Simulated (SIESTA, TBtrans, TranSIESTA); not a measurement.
# 11 atomic layers of Ge(001), Ge-terminated, between Au(100) leads (relaxed at zero bias, lead layers held): electron transport

Which level of theory is enough for the transmission of 11 atomic layers of Ge(001), Ge-terminated, between Au(100) leads (relaxed at zero bias, lead layers held)? The current runs along the third cell vector; the first and last atoms are layers of the leads.

Main program and level: SIESTA 5.4.2, TranSIESTA 5.4.2 and TBtrans 5.4.2; PBE, numerical atomic orbitals (DZP), PseudoDojo norm-conserving files converted to PSML; other levels are named step by step, in the first sound run; inputs show where later runs differ.

Most raw output is cut from this account.

## (1) The structure

The cell holds 37 atoms: 26 Au and 11 Ge. Its edges and angles: a = 4.170 Å, b = 4.170 Å, c = 42.350 Å, α = 90.0°, β = 90.0°, γ = 90.0°. Regions: left electrode layer, 8 atoms (8 Au); scattering region, 21 atoms (10 Au and 11 Ge); right electrode layer, 8 atoms (8 Au). The structure's axis is c.

## (2) Relaxing the channel

The cell was put together by a script, and a conductance hangs on how the channel binds, so the channel relaxes first, in a cell of fixed length. The input lists the atoms that are held; the electrode layers are among them, since they must match the electrode run.

Contents of RELAX.fdf:

```
SystemLabel RELAX
NumberOfAtoms 37
NumberOfSpecies 2
%block ChemicalSpeciesLabel
  1 79 Au
  2 32 Ge
%endblock ChemicalSpeciesLabel
LatticeConstant 1.0 Ang
%block LatticeVectors
  4.170000 0.000000 0.000000
  0.000000 4.170000 0.000000
  0.000000 0.000000 42.349891
%endblock LatticeVectors
AtomicCoordinatesFormat Ang
%block AtomicCoordinatesAndAtomicSpecies
  0.000000 0.000000 1.042500 1
  2.085000 2.085000 1.042500 1
  2.085000 0.000000 3.127500 1
  0.000000 2.085000 3.127500 1
  0.000000 0.000000 5.212500 1
  2.085000 2.085000 5.212500 1
  2.085000 0.000000 7.297500 1
  0.000000 2.085000 7.297500 1
  0.000000 0.000000 9.382500 1
  2.085000 2.085000 9.382500 1
  2.085000 0.000000 11.467500 1
  0.000000 2.085000 11.467500 1
  0.000000 0.000000 13.086875 2
  2.085000 0.000000 14.495989 2
  2.085000 2.085000 15.905103 2
  0.000000 2.085000 17.314217 2
  0.000000 0.000000 18.723331 2
  2.085000 0.000000 20.132446 2
  2.085000 2.085000 21.541560 2
  0.000000 2.085000 22.950674 2
  0.000000 0.000000 24.359788 2
  2.085000 0.000000 25.768902 2
  2.085000 2.085000 27.178016 2
  2.085000 0.000000 28.797391 1
  0.000000 2.085000 28.797391 1
  0.000000 0.000000 30.882391 1
  2.085000 2.085000 30.882391 1
  2.085000 0.000000 32.967391 1
  0.000000 2.085000 32.967391 1
  0.000000 0.000000 35.052391 1
  2.085000 2.085000 35.052391 1
  2.085000 0.000000 37.137391 1
  0.000000 2.085000 37.137391 1
  0.000000 0.000000 39.222391 1
  2.085000 2.085000 39.222391 1
  2.085000 0.000000 41.307391 1
  0.000000 2.085000 41.307391 1
%endblock AtomicCoordinatesAndAtomicSpecies
XC.Functional GGA
XC.Authors PBE
PAO.BasisSize DZP
PAO.EnergyShift 0.01 Ry
PAO.SplitNorm 0.15
Mesh.Cutoff 250 Ry
ElectronicTemperature 800 K
Spin non-polarized
MaxSCFIterations 70
SCF.MustConverge true
SCF.DM.Tolerance 0.001
SCF.H.Tolerance 0.01 eV
SCF.Mixer.Method Pulay
SCF.Mixer.Weight 0.05
SCF.Mixer.History 10
WriteMullikenPop 1
%block kgrid.MonkhorstPack
  4 0 0 0.0
  0 4 0 0.0
  0 0 1 0.0
%endblock kgrid.MonkhorstPack
Diag.ParallelOverK true
MD.TypeOfRun Broyden
MD.Steps 16
MD.MaxForceTol 0.08 eV/Ang
MD.MaxDispl 0.15 Ang
Geometry.Must.Converge false
WriteForces true
WriteMDXmol true
%block Geometry.Constraints
  atom [1 -- 8]
  atom [30 -- 37]
%endblock Geometry.Constraints
```

On the command line:

```
$ OMP_NUM_THREADS=1 mpirun -n 4 siesta RELAX.fdf > relax.out
```

Run time: 11 min. Hardware: 4 MPI ranks of Arm Neoverse V1, shared host; peak memory 1.3 GiB.

The steps of the relaxation:

```csv
step,energy less that of the first step (eV)
1,0.0000
2,-0.0481
3,-0.2338
4,-0.1643
5,-0.2542
6,-0.2662
7,-0.2729
8,-0.2693
```

The atoms that moved most (Å):

```csv
atom,dx,dy,dz,length
Au24,0.000,0.000,0.218,0.218
Au11,0.000,0.000,-0.217,0.217
Au26,0.000,0.000,0.083,0.083
Au10,0.000,0.000,-0.073,0.073
Au27,0.000,0.000,0.061,0.061
Au9,0.000,0.000,-0.053,0.053
Au12,0.000,0.000,0.051,0.051
Au25,0.000,0.000,-0.048,0.048
```

The relaxed structure:

```xyz
37
Lattice="4.1700 0.0000 0.0000 0.0000 4.1700 0.0000 0.0000 0.0000 42.3499" Properties=species:S:1:pos:R:3 pbc="T T T"
Au    0.0000    0.0000    1.0425
Au    2.0850    2.0850    1.0425
Au    2.0850    0.0000    3.1275
Au    0.0000    2.0850    3.1275
Au    0.0000    0.0000    5.2125
Au    2.0850    2.0850    5.2125
Au    2.0850    0.0000    7.2975
Au    0.0000    2.0850    7.2975
Au    0.0000    0.0000    9.3295
Au    2.0850    2.0850    9.3097
Au    2.0850    0.0000   11.2508
Au    0.0000    2.0850   11.5185
Ge    0.0000    0.0000   13.0477
Ge    2.0850    0.0000   14.5115
Ge    2.0850    2.0850   15.9294
Ge    0.0000    2.0850   17.3327
Ge    0.0000    0.0000   18.7327
Ge    2.0850    0.0000   20.1323
Ge    2.0850    2.0850   21.5320
Ge    0.0000    2.0850   22.9321
Ge    0.0000    0.0000   24.3359
Ge    2.0850    0.0000   25.7542
Ge    2.0850    2.0850   27.2182
Au    2.0850    0.0000   29.0156
Au    0.0000    2.0850   28.7495
Au    0.0000    0.0000   30.9654
Au    2.0850    2.0850   30.9437
Au    2.0850    0.0000   32.9921
Au    0.0000    2.0850   32.9976
Au    0.0000    0.0000   35.0524
Au    2.0850    2.0850   35.0524
Au    2.0850    0.0000   37.1374
Au    0.0000    2.0850   37.1374
Au    0.0000    0.0000   39.2224
Au    2.0850    2.0850   39.2224
Au    2.0850    0.0000   41.3074
Au    0.0000    2.0850   41.3074
```

This step gave:

* free energy: -131540.6760 eV
* Fermi energy: -2.367 eV
* orbitals: 692
* largest force component on a free atom: 0.07469 eV/Å
* geometry steps: 9

The path lists 8 of the run's 9 geometries; the energy of the last one is missing from the table. From the first geometry to the last the energy changes by -0.278 eV.

## (3) One principal layer of the lead

This step: PBE, numerical atomic orbitals (DZP), PseudoDojo norm-conserving files converted to PSML; periodic bulk run (SIESTA 5.4.2).

System of this step: principal layer of the lead. Symmetry: Fm-3m, No. 225, cubic system. Conventional cell: a = 4.170 Å, b = 4.170 Å, c = 4.170 Å, α = 90.00°, β = 90.00°, γ = 90.00°. Nearest to Au lie 12 Au at 2.95 Å.

First the electrode alone: a periodic run of one principal layer, saved for the self-energies. Its Fermi level is the reference for all that follows.

Contents of ELEC.fdf:

```
SystemLabel ELEC
NumberOfAtoms 8
NumberOfSpecies 2
%block ChemicalSpeciesLabel
  1 79 Au
  2 32 Ge
%endblock ChemicalSpeciesLabel
LatticeConstant 1.0 Ang
%block LatticeVectors
  4.170000 0.000000 0.000000
  0.000000 4.170000 0.000000
  0.000000 0.000000 8.340000
%endblock LatticeVectors
AtomicCoordinatesFormat Ang
%block AtomicCoordinatesAndAtomicSpecies
  0.000000 0.000000 1.042500 1
  2.085000 2.085000 1.042500 1
  2.085000 0.000000 3.127500 1
  0.000000 2.085000 3.127500 1
  0.000000 0.000000 5.212500 1
  2.085000 2.085000 5.212500 1
  2.085000 0.000000 7.297500 1
  0.000000 2.085000 7.297500 1
%endblock AtomicCoordinatesAndAtomicSpecies
XC.Functional GGA
XC.Authors PBE
PAO.BasisSize DZP
PAO.EnergyShift 0.01 Ry
PAO.SplitNorm 0.15
Mesh.Cutoff 300 Ry
ElectronicTemperature 300 K
Spin non-polarized
MaxSCFIterations 200
SCF.MustConverge true
SCF.DM.Tolerance 0.0001
SCF.H.Tolerance 0.001 eV
SCF.Mixer.Method Pulay
SCF.Mixer.Weight 0.05
SCF.Mixer.History 10
WriteMullikenPop 1
%block kgrid.MonkhorstPack
  6 0 0 0.0
  0 6 0 0.0
  0 0 12 0.0
%endblock kgrid.MonkhorstPack
Diag.ParallelOverK true
TS.HS.Save true
TS.DE.Save true
```

On the command line:

```
$ OMP_NUM_THREADS=1 mpirun -n 4 siesta ELEC.fdf > dzp.lead.out
```

Elapsed: 20 s, on 4 MPI ranks; peak memory 0.74 GiB.

Numbers from this step:

```
free energy                                    : -32251.8585 eV
Fermi energy                                   : -1.556 eV
orbitals                                       : 152
largest coupling past the next principal layer : 0 eV
```

SIESTA lists orbital radii in bohr. The longest on the lead's atoms, 6.13 bohr, is 3.24 Å, so two such orbitals overlap up to 6.49 Å; the nearest atoms of layers two apart are 10.63 Å apart. The projectors of the pseudopotentials let the Hamiltonian reach a little farther than the overlap.

The open system couples each principal layer to its neighbours alone. The stored Hamiltonian has no element past the next layer.

## (4) The junction at zero bias

This step: PBE, numerical atomic orbitals (DZP), PseudoDojo norm-conserving files converted to PSML; open system by non-equilibrium Green functions (TranSIESTA 5.4.2).

System of this step: 11 atomic layers of Ge(001), Ge-terminated, between Au(100) leads as built, then relaxed. The cell holds 37 atoms: 26 Au and 11 Ge. Its edges and angles: a = 4.170 Å, b = 4.170 Å, c = 42.350 Å, α = 90.0°, β = 90.0°, γ = 90.0°. Regions: left electrode layer, 8 atoms (8 Au); scattering region, 21 atoms (10 Au and 11 Ge); right electrode layer, 8 atoms (8 Au). The structure's axis is c.

The scattering region is made self-consistent with the leads attached; the density comes from a contour in the complex plane, and the charge is free to flow in or out.

Contents of DEV.fdf:

```
SystemLabel DEV
NumberOfAtoms 37
NumberOfSpecies 2
%block ChemicalSpeciesLabel
  1 79 Au
  2 32 Ge
%endblock ChemicalSpeciesLabel
LatticeConstant 1.0 Ang
%block LatticeVectors
  4.170000 0.000000 0.000000
  0.000000 4.170000 0.000000
  0.000000 0.000000 42.349891
%endblock LatticeVectors
AtomicCoordinatesFormat Ang
%block AtomicCoordinatesAndAtomicSpecies
  0.000000 0.000000 1.042500 1
  2.085000 2.085000 1.042500 1
  2.085000 0.000000 3.127500 1
  0.000000 2.085000 3.127500 1
  0.000000 0.000000 5.212500 1
  2.085000 2.085000 5.212500 1
  2.085000 0.000000 7.297500 1
  0.000000 2.085000 7.297500 1
  -0.000000 -0.000000 9.329517 1
  2.085000 2.085000 9.309681 1
  2.085000 -0.000000 11.250768 1
  0.000000 2.085000 11.518470 1
  -0.000000 0.000000 13.047672 2
  2.085000 -0.000000 14.511530 2
  2.085000 2.085000 15.929370 2
  0.000000 2.085000 17.332661 2
  -0.000000 0.000000 18.732707 2
  2.085000 -0.000000 20.132343 2
  2.085000 2.085000 21.532012 2
  0.000000 2.085000 22.932137 2
  0.000000 -0.000000 24.335911 2
  2.085000 -0.000000 25.754211 2
  2.085000 2.085000 27.218171 2
  2.085000 0.000000 29.015575 1
  -0.000000 2.085000 28.749526 1
  -0.000000 -0.000000 30.965356 1
  2.085000 2.085000 30.943736 1
  2.085000 0.000000 32.992094 1
  0.000000 2.085000 32.997615 1
  0.000000 0.000000 35.052391 1
  2.085000 2.085000 35.052391 1
  2.085000 0.000000 37.137391 1
  0.000000 2.085000 37.137391 1
  0.000000 0.000000 39.222391 1
  2.085000 2.085000 39.222391 1
  2.085000 0.000000 41.307391 1
  0.000000 2.085000 41.307391 1
%endblock AtomicCoordinatesAndAtomicSpecies
XC.Functional GGA
XC.Authors PBE
PAO.BasisSize DZP
PAO.EnergyShift 0.01 Ry
PAO.SplitNorm 0.15
Mesh.Cutoff 300 Ry
ElectronicTemperature 300 K
Spin non-polarized
MaxSCFIterations 200
SCF.MustConverge true
SCF.DM.Tolerance 0.002
SCF.H.Tolerance 0.03 eV
TS.SCF.DM.Tolerance 0.0001
TS.SCF.H.Tolerance 2.205e-04 Ry
SCF.Mixer.Method Pulay
SCF.Mixer.Weight 0.05
SCF.Mixer.History 10
WriteMullikenPop 1
%block kgrid.MonkhorstPack
  6 0 0 0.0
  0 6 0 0.0
  0 0 2 0.0
%endblock kgrid.MonkhorstPack
%block TS.Elecs
  Left
  Right
%endblock TS.Elecs
%block TS.Elec.Left
  HS ELEC.TSHS
  DM-init bulk
  chemical-potential Left
  semi-inf-direction -A3
  electrode-position 1
  bulk true
  Eta 0.0001 eV
  Out-of-core true
  tbt.Out-of-core false
%endblock TS.Elec.Left
%block TS.Elec.Right
  HS ELEC.TSHS
  DM-init bulk
  chemical-potential Right
  semi-inf-direction +A3
  electrode-position end -1
  bulk true
  Eta 0.0001 eV
  Out-of-core true
  tbt.Out-of-core false
%endblock TS.Elec.Right
%block TS.ChemPots
  Left
  Right
%endblock TS.ChemPots
%block TS.ChemPot.Left
  mu V/2
  contour.eq
    begin
      C-Left
      T-Left
    end
%endblock TS.ChemPot.Left
%block TS.Contour.C-Left
  part circle
  from -130.0 eV + V/2 to -10 kT + V/2
  points 40
  method g-legendre
%endblock TS.Contour.C-Left
%block TS.Contour.T-Left
  part tail
  from prev to inf
  points 10
  method g-fermi
%endblock TS.Contour.T-Left
%block TS.ChemPot.Right
  mu -V/2
  contour.eq
    begin
      C-Right
      T-Right
    end
%endblock TS.ChemPot.Right
%block TS.Contour.C-Right
  part circle
  from -130.0 eV - V/2 to -10 kT - V/2
  points 40
  method g-legendre
%endblock TS.Contour.C-Right
%block TS.Contour.T-Right
  part tail
  from prev to inf
  points 10
  method g-fermi
%endblock TS.Contour.T-Right
TS.Elecs.Neglect.Principal true
TS.Contours.Eq.Pole 2.5 eV
%block TS.Contours.nEq
  neq
%endblock TS.Contours.nEq
%block TS.Contour.nEq.neq
  part line
  from -|V|/2 - 5 kT to |V|/2 + 5 kT
  delta 0.02 eV
  method mid-rule
%endblock TS.Contour.nEq.neq
Diag.ParallelOverK true
SaveElectrostaticPotential true
DM.UseSaveDM true
SolutionMethod transiesta
TS.Voltage 0 eV
TS.SCF.dQ.Converge false
TS.Contours.nEq.Eta 0.005 eV
```

On the command line:

```
$ OMP_NUM_THREADS=1 mpirun -n 4 siesta DEV.fdf > dzp.scf0.out
```

The job ended after 11 min (4 MPI ranks; peak memory 1.4 GiB).

Numbers from this step:

```
orbitals                         : 692
excess charge of the open region : 0.0461 e
```

The open region is not held to a fixed charge; it ends 0.046 electron over neutrality, which can shift levels.

## (5) T(E) at 0 V

This step: PBE, numerical atomic orbitals (DZP), PseudoDojo norm-conserving files converted to PSML; open system by non-equilibrium Green functions (TBtrans 5.4.2).

T(E) comes from the Green function of the saved Hamiltonian with both leads attached, energy by energy.

Contents of TBT.fdf:

```
TS.Voltage 0 eV
%block TBT.k
  12 0 0 0.0
  0 12 0 0.0
  0 0 1 0.0
%endblock TBT.k
%block TBT.Contour.line
  from -0.62 eV to 0.62 eV
  delta 0.04 eV
  method mid-rule
%endblock TBT.Contour.line
TBT.T.Bulk true
TBT.DOS.Gf true
TBT.T.Eig 0
TBT.Elecs.Eta 0.0001 eV
%include DEV.fdf
```

On the command line:

```
$ OMP_NUM_THREADS=1 mpirun -n 4 tbtrans TBT.fdf > dzp.tbt0.out
```

It took 4.1 min on 4 MPI ranks; peak memory 0.23 GiB.

Numbers from this step:

```
transmission at the Fermi level : 0.1948
open channels of the lead       : 1.923
conductance                     : 0.1991 G₀
conductance per area            : 8.87e13 S/m²
```

One spin. Table of transmission by energy, zero at the Fermi level:

energy (eV), transmission and a bar from the least value:
```
   -0.600      0.168 #########
   -0.560      0.155 ######
   -0.480      0.128 
   -0.440      0.130 
   -0.360      0.130 
   -0.320      0.137 ##
   -0.240      0.160 #######
   -0.200      0.169 #########
   -0.160      0.175 ##########
   -0.080      0.181 ############
   -0.040      0.186 #############
    0.000      0.195 ###############
    0.040      0.216 ####################
    0.080      0.226 ######################
    0.160      0.220 ####################
    0.200      0.217 ####################
    0.240      0.211 ###################
    0.320      0.220 ####################
    0.360      0.222 #####################
    0.440      0.231 #######################
    0.480      0.236 ########################
    0.560      0.259 #############################
    0.600      0.263 ##############################
```

At the mean Fermi level; k in fractions of b1, b2. Transmission by k, the first 40 of 74 rows:

```csv
k1,k2,weight,t
-0.4167,0,0.01389,1.3
-0.3333,0,0.01389,0.952
-0.25,0,0.01389,0.9599
-0.1667,0,0.01389,0.776
-0.08333,0,0.01389,0.1942
0,0,0.006944,0.1548
0.5,0,0.006944,1.174
-0.4167,0.08333,0.01389,0.1472
-0.3333,0.08333,0.01389,0.1454
-0.25,0.08333,0.01389,0.2872
-0.1667,0.08333,0.01389,0.321
-0.08333,0.08333,0.01389,0.1458
0,0.08333,0.01389,0.2154
0.08333,0.08333,0.01389,0.1458
0.1667,0.08333,0.01389,0.321
0.25,0.08333,0.01389,0.2872
0.3333,0.08333,0.01389,0.1454
0.4167,0.08333,0.01389,0.1472
0.5,0.08333,0.01389,0.1642
-0.4167,0.1667,0.01389,0.001171
-0.3333,0.1667,0.01389,0.003174
-0.25,0.1667,0.01389,0.01437
-0.1667,0.1667,0.01389,0.05538
-0.08333,0.1667,0.01389,0.3264
0,0.1667,0.01389,0.7948
0.08333,0.1667,0.01389,0.3264
0.1667,0.1667,0.01389,0.05538
0.25,0.1667,0.01389,0.01437
0.3333,0.1667,0.01389,0.003174
0.4167,0.1667,0.01389,0.001171
0.5,0.1667,0.01389,1.46e-4
-0.4167,0.25,0.01389,0.006066
-0.3333,0.25,0.01389,0.003479
-0.25,0.25,0.01389,5.22e-4
-0.1667,0.25,0.01389,0.01272
-0.08333,0.25,0.01389,0.253
0,0.25,0.01389,0.9191
0.08333,0.25,0.01389,0.253
0.1667,0.25,0.01389,0.01272
0.25,0.25,0.01389,5.22e-4
```

Mulliken DOS an atom, one spin over height of the atomic layer and energy from the Fermi level.

Ten even steps from '_' (0.042 states/eV) to '@' (0.246 states/eV), each cell a mean:
```
==++@@++--::......::--++@@++==++
==++%%==::....__....::==%%++====
==++##==::..______..::--##======
++++##--::..______..::--##++++++
++++**--::..______..::--**++++**
++++**--::..______..::--**==++**
==++##--::..______..::--##**++++
====**--::..______..::--**++++++
====++--....______....--++======
====++::....______....--++======
++==++::..________..::::**====++
++==++::..__________..::++====++
++==++::..__________..::++====++
++==++::..__________..::++====++
++==++::..__________..::++======
++++++::..__________..::++==++==
==++++::..__________..::**++++++
==++**::..__________..::******##
++++**::..__________..::**++++++
++++**::::__________..::**++++==
++==++::..__________..::++++====
++==++::..__________..::++======
```
Columns: height of the atomic layer (Å) from 9.32 to 33.0 (not evenly spaced); rows upwards: energy from the Fermi level (eV) from -0.6 to 0.6.

One spin. The open channels of the lead by energy, zero at the Fermi level:

energy (eV), open channels of the lead and a bar from the least value:
```
   -0.600       1.70 
   -0.560       1.70 
   -0.480       1.76 ######
   -0.440       1.78 #########
   -0.360       1.78 #########
   -0.320       1.76 ######
   -0.240       1.81 ############
   -0.200       1.81 ############
   -0.160       1.81 ############
   -0.080       1.92 ########################
   -0.040       1.92 ########################
    0.000       1.92 ########################
    0.040       1.92 ########################
    0.080       1.87 ##################
    0.160       1.92 ########################
    0.200       1.92 ########################
    0.240       1.92 ########################
    0.320       1.98 ##############################
    0.360       1.98 ##############################
    0.440       1.98 ##############################
    0.480       1.92 ########################
    0.560       1.98 ##############################
    0.600       1.98 ##############################
```

One spin; device region. Density of states, device against energy, zero at the Fermi level; read off at these points:

```csv
energy (eV),"density of states, device (states/eV)"
-0.600,2.27
-0.560,2.31
-0.520,2.37
-0.480,2.47
-0.440,2.46
-0.400,2.50
-0.360,2.69
-0.320,2.40
-0.280,2.41
-0.240,2.34
-0.200,2.28
-0.160,2.26
-0.120,2.28
-0.080,2.29
-0.040,2.32
0.000,2.43
0.040,2.44
0.080,2.28
0.120,2.28
0.160,2.34
0.200,2.43
0.240,2.91
0.280,2.44
0.320,2.57
0.360,2.58
0.400,2.61
0.440,2.67
0.480,2.50
0.520,2.51
0.560,2.79
0.600,2.97
```

The conductance is 0.199 G0. By hand: With G0 = 2e²/h = 77.48 µS, G = 0.199 × 77.48 µS = 15.4 µS, a resistance of 64.8 kΩ a cell. Per area that is a resistance of 0.0113 Ω µm², or 10.1 fΩ m² once the contact resistance of the lead's 1.916 channels (thermal mean) is taken off.

## (6) The junction at zero bias, case periodic cell

This step: PBE, numerical atomic orbitals (DZP), PseudoDojo norm-conserving files converted to PSML; periodic run of the junction (SIESTA 5.4.2).

Changed here: periodic cell. A periodic run needs no contour and no self-energies in its cycle; at zero bias it agrees with the open one where the leads screen well.

DEV.fdf: that of step 4 with these lines changed.

```diff
@@ -63,6 +63,4 @@
 SCF.MustConverge true
-SCF.DM.Tolerance 0.002
-SCF.H.Tolerance 0.03 eV
-TS.SCF.DM.Tolerance 0.0001
-TS.SCF.H.Tolerance 2.205e-04 Ry
+SCF.DM.Tolerance 0.0001
+SCF.H.Tolerance 0.001 eV
 SCF.Mixer.Method Pulay
@@ -160,5 +158,3 @@
 DM.UseSaveDM true
-SolutionMethod transiesta
-TS.Voltage 0 eV
-TS.SCF.dQ.Converge false
-TS.Contours.nEq.Eta 0.005 eV
+SolutionMethod diagon
+TS.HS.Save true
```

On the command line:

```
$ OMP_NUM_THREADS=1 mpirun -n 4 siesta DEV.fdf > periodic.scf0.out
```

Elapsed: 9.3 min, on 4 MPI ranks; peak memory 1.4 GiB.

Counted from each run's Fermi level, the end layer's on-site energies lie 0.019 eV from those of the bulk electrode, a small step on average.

[end of part 1 of 2]

[Logs are printed without paths, hosts, clocks, repeated set-up lines and the standing remarks that a program may print on its own settings, such as how far it seeks lower states.]

[Hosts, paths, dates, database ids (printed as entryN), source tags and the programs' standing remarks are cut or masked in the printed files.]
